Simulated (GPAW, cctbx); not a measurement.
# What do these deviations say about the bonding?

HfAl2Pt3, P6/mmm (no. 191), a = 5.4199 Å, b = 5.4199 Å, c = 4.0060 Å, α = 90.00°, β = 90.00°, γ = 120.00°.

| atom | mult. | x | y | z |
| --- | --- | --- | --- | --- |
| Pt1 | 3 | 0 | 1/2 | 1/2 |
| Hf1 | 1 | 0 | 0 | 0 |
| Al1 | 2 | 2/3 | 1/3 | 0 |

The cell comes from substitution in a known structure type and wasn't matched to any measured phase.

Absolute values of the static structure factors of the conventional cell from DFT (PBE, GPAW) against free spherical atoms, in electrons:

| hkl | d (Å) | free atoms | crystal |
| --- | --- | --- | --- |
| 100 | 4.694 | 17.36 | 17.56 |
| 001 | 4.006 | 129.41 | 129.28 |
| 101 | 3.047 | 122.64 | 122.39 |
| 110 | 2.710 | 13.21 | 13.05 |
| 200 | 2.347 | 246.49 | 245.90 |
| 111 | 2.245 | 141.27 | 140.91 |
| 201 | 2.025 | 138.50 | 137.91 |
| 002 | 2.003 | 261.20 | 260.13 |
| 102 | 1.842 | 12.95 | 12.58 |
| 210 | 1.774 | 12.75 | 12.69 |

**Question.** Which way does charge move, and which reflections show it best?

Project each element's phase sum on the total phase. At low angle |F| should rise if density moves to atoms that scatter in phase and fall if it moves to atoms that scatter against it.

| hkl | Pt in phase | Hf in phase | Al in phase | change (e) | (%) |
| --- | --- | --- | --- | --- | --- |
| 100 | +1.0 | -1.0 | +1.0 | +0.20 | +1.1 |
| 001 | +3.0 | -1.0 | -2.0 | -0.13 | -0.1 |
| 101 | +1.0 | +1.0 | -1.0 | -0.26 | -0.2 |
| 110 | -1.0 | +1.0 | +2.0 | -0.16 | -1.2 |
| 200 | +3.0 | +1.0 | -1.0 | -0.59 | -0.2 |
| 111 | +1.0 | +1.0 | +2.0 | -0.36 | -0.3 |
| 201 | +3.0 | -1.0 | +1.0 | -0.58 | -0.4 |
| 002 | +3.0 | +1.0 | +2.0 | -1.07 | -0.4 |

Low-angle reflections that set elements apart and change by more than 0.05 e: 100, 001, 101, 110, 200 and 201. The real-space density gives Voronoi charges Pt -0.04, Hf +0.37, Al -0.12 e. The signs that these charges predict hold for 100, 101, 110 and 200 and fail for 001 and 201, so the simple rule can't give the direction here. The reflections see the density near the nuclei and the atoms' change of size and shape; Voronoi cells count what crosses the midplanes.

Measured cost of the runs behind these results (HfAl2Pt3), on shared hosts:

| program | run | level | atoms | k-mesh | cutoff | hardware | wall time |
| --- | --- | --- | --- | --- | --- | --- | --- |
| GPAW | relaxation | PBE | 6 | 5×4×4 | 570 eV | 4 MPI ranks of Arm Neoverse V2 | 87 s |
| GPAW | SCF and density | PBE | 6 | 6×5×5 | 450 eV | 4 MPI ranks of Arm Neoverse V2 | 14 s |
| cctbx | structure factors | – | – | – | – | 1 thread of Arm Neoverse V2 | 0.2 s |

Each time is that of one step. Some steps read the files of earlier runs, which need not all be listed here.
